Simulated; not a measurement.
Consider MnO2 (1T sheet).

The cell holds 3 atoms: 1 Mn and 2 O. Cell: a = 2.735 Å, b = 2.735 Å, c = 28.557 Å, α = 90.0°, β = 90.0°, γ = 120.0°. Vacuum lies along c.

```xyz
3
Lattice="0.0000 -1.9338 1.9338 1.9338 0.0000 -1.9338 16.4876 16.4876 16.4876" Properties=species:S:1:pos:R:3
Mn    5.3055    5.3055    5.3055
O     7.1704    5.2366    5.2366
O     5.3744    3.4406    5.3744
```

The structure was relaxed with PBEsol. The structure was generated from a model, not taken from a measurement. The runs that relaxed it are not among those shown. The program's search for lower electronic states was switched off, so nothing shows that the state found is the lowest. PAW set soft_2, made with PBE.

A constrained-RPA run (non-magnetic PBEsol; Mn t2g, bands v2 to c1, 6×6×1 mesh, medium accuracy) builds 3 functions on bands 1.8 eV wide, with 3.0 electrons in the window. The bare on-site interaction is 17.3 eV and the bare J 0.59 eV.

What U and J survive the screening?

On the Mn t2g shell, U = 4.05 eV (23 % of the bare value), U′ = 3.15 eV, J = 0.43 eV.

The parent state is non-magnetic and the interaction static (zero frequency); U depends on the window and the orbitals, so it belongs to this model alone.

Cost of the run (SCF and constrained RPA, PBEsol, MnO2, 3 atoms, k-mesh 12×12×1, cutoff 420 eV, screening k-mesh 6×6×1): 51 s of wall time on 4 threads of Arm Neoverse V1, shared host.

[Paths, hosts, dates, memory and timing lines, banners, echoed tables and standing remarks are left out of the program output.]

[Logs are printed without paths, hosts, clocks, repeated set-up lines and the standing remarks that a program may print on its own settings, such as how far it seeks lower states.]

[Runs of the session that timed out or met a known fault of the program may be left out.]

[Hosts, paths, dates, database ids (printed as entryN), source tags and the programs' standing remarks are cut or masked in the printed files.]
